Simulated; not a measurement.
Records of electronic-structure calculations.

### Simulated STM of Au(100)-(3x1)-Te, hollow site

The cell holds 13 atoms: 12 Au and 1 Te. Its edges and angles: a = 8.655 Å, b = 2.885 Å, c = 25.030 Å, α = 90.0°, β = 90.0°, γ = 90.0°. Vacuum lies along c.

| Item | Value |
| --- | --- |
| method | plane-wave DFT, LDA, built-in PAW; Tersoff-Hamann images (and 2 further levels or steps) |
| program | unnamed code |
| settings of one run | cutoff 420 eV, 8×20×1 k-mesh, Fermi-Dirac occupations, smearing width 0.05 eV, surface Au(100)-(3x1)-Te, hollow site, biases (-0.2, -0.7, -1.5, 0.2, 0.7, 1.5) V, heights (2.5, 4) Å |
| cost | 4 runs, 9.7 min in all on 4 threads of Arm Neoverse V2, shared host (the runs of this entry) |
| notes | The program’s warnings: xc potential rough in thin density. The in-plane cell was held at the value typed in, not relaxed. Spin-orbit coupling is left out, which matters for the bands of elements this heavy. |
| work function | 4.55 eV |
| filled states, sample bias -0.2 V, setpoint the mean density at 4 Å | corrugation 1.8 Å, highest over Te |
| filled states, sample bias -0.7 V, setpoint the mean density at 4 Å | corrugation 1.9 Å, highest over Te |
| filled states, sample bias -1.5 V, setpoint the mean density at 4 Å | corrugation 2.0 Å, highest over Te |
| empty states, sample bias +0.2 V, setpoint the mean density at 4 Å | corrugation 1.5 Å, highest over Te |
| empty states, sample bias +0.7 V, setpoint the mean density at 4 Å | corrugation 1.6 Å, highest over Te |
| empty states, sample bias +1.5 V, setpoint the mean density at 4 Å | corrugation 1.9 Å, highest over Te |

The bright spots lie over Te in the filled states and over Te in the empty states, with corrugations from 1.5 to 2.0 Å. Between 3 and 5 Å the density falls as exp(−2κz) with κ from 1.08 to 1.30 Å⁻¹, so the current drops by a factor of 8.7 to 13 per ångström.

[Hosts, paths, dates, database ids (printed as entryN), source tags and the programs' standing remarks are cut or masked in the printed files.]
